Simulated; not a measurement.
Records of electronic-structure calculations.

```cif
data_hfses
_symmetry_space_group_name_H-M 'P 1'
_symmetry_Int_Tables_number 1
_cell_length_a 3.6679
_cell_length_b 3.6679
_cell_length_c 27.0005
_cell_angle_alpha 90.000
_cell_angle_beta 90.000
_cell_angle_gamma 120.000
_cell_volume 314.59
loop_
_atom_site_label
_atom_site_type_symbol
_atom_site_fract_x
_atom_site_fract_y
_atom_site_fract_z
_atom_site_occupancy
Se1 Se 0.66667 0.33333 0.33333 1
Hf2 Hf 0.00000 0.00000 0.39396 1
S3 S 0.33333 0.66667 0.44589 1
Se4 Se 0.66667 0.33333 0.55412 1
Hf5 Hf 0.00000 0.00000 0.61463 1
S6 S 0.33333 0.66667 0.66667 1
_calc_subject '1T-HfSSe bilayer (AA) in a perpendicular field'
_calc_method 'plane-wave DFT, PBE-D3(BJ), built-in PAW (and 3 further levels or steps)'
_calc_program 'unnamed code'
_calc_settings_of_one_run 'cutoff 420 eV, 18×18×1 k-mesh, smearing width 0.02585 eV, 2 layers, stack 1T-HfSSe bilayer (AA), PAW set soft 2'
_calc_cost '11 runs, 8.2 min in all on 4 threads of AMD EPYC 9R14 (Zen 4), shared host (the runs of this entry)'
_calc_notes 'The program’s warnings: xc potential rough in thin density. Semilocal functionals give gaps that are too small, and excitons are not included. The field series itself is without spin-orbit coupling.'
_calc_gap_without_field '0.642 eV'
_calc_ionisation_energy_upper_face '5.70 eV'
_calc_electron_affinity_upper_face '5.05 eV'
_calc_equivalent_conductor_thickness_atoms_held '9.99 Å'
_calc_largest_split_over_2k_that_stays_linear_in_k_at_0_v_a '0.115 eV Å'
_calc_largest_split_over_2k_that_stays_linear_in_k_at_0p1_v_a '0.195 eV Å'
```

[Logs are printed without paths, hosts, clocks, repeated set-up lines and the standing remarks that a program may print on its own settings, such as how far it seeks lower states.]

[Hosts, paths, dates, database ids (printed as entryN), source tags and the programs' standing remarks are cut or masked in the printed files.]

[Maps of the electrostatic potential energy from the program leave out the sawtooth potential of an applied field or a dipole correction, so their vacuum need not be flat; planar profiles and work functions include it.]
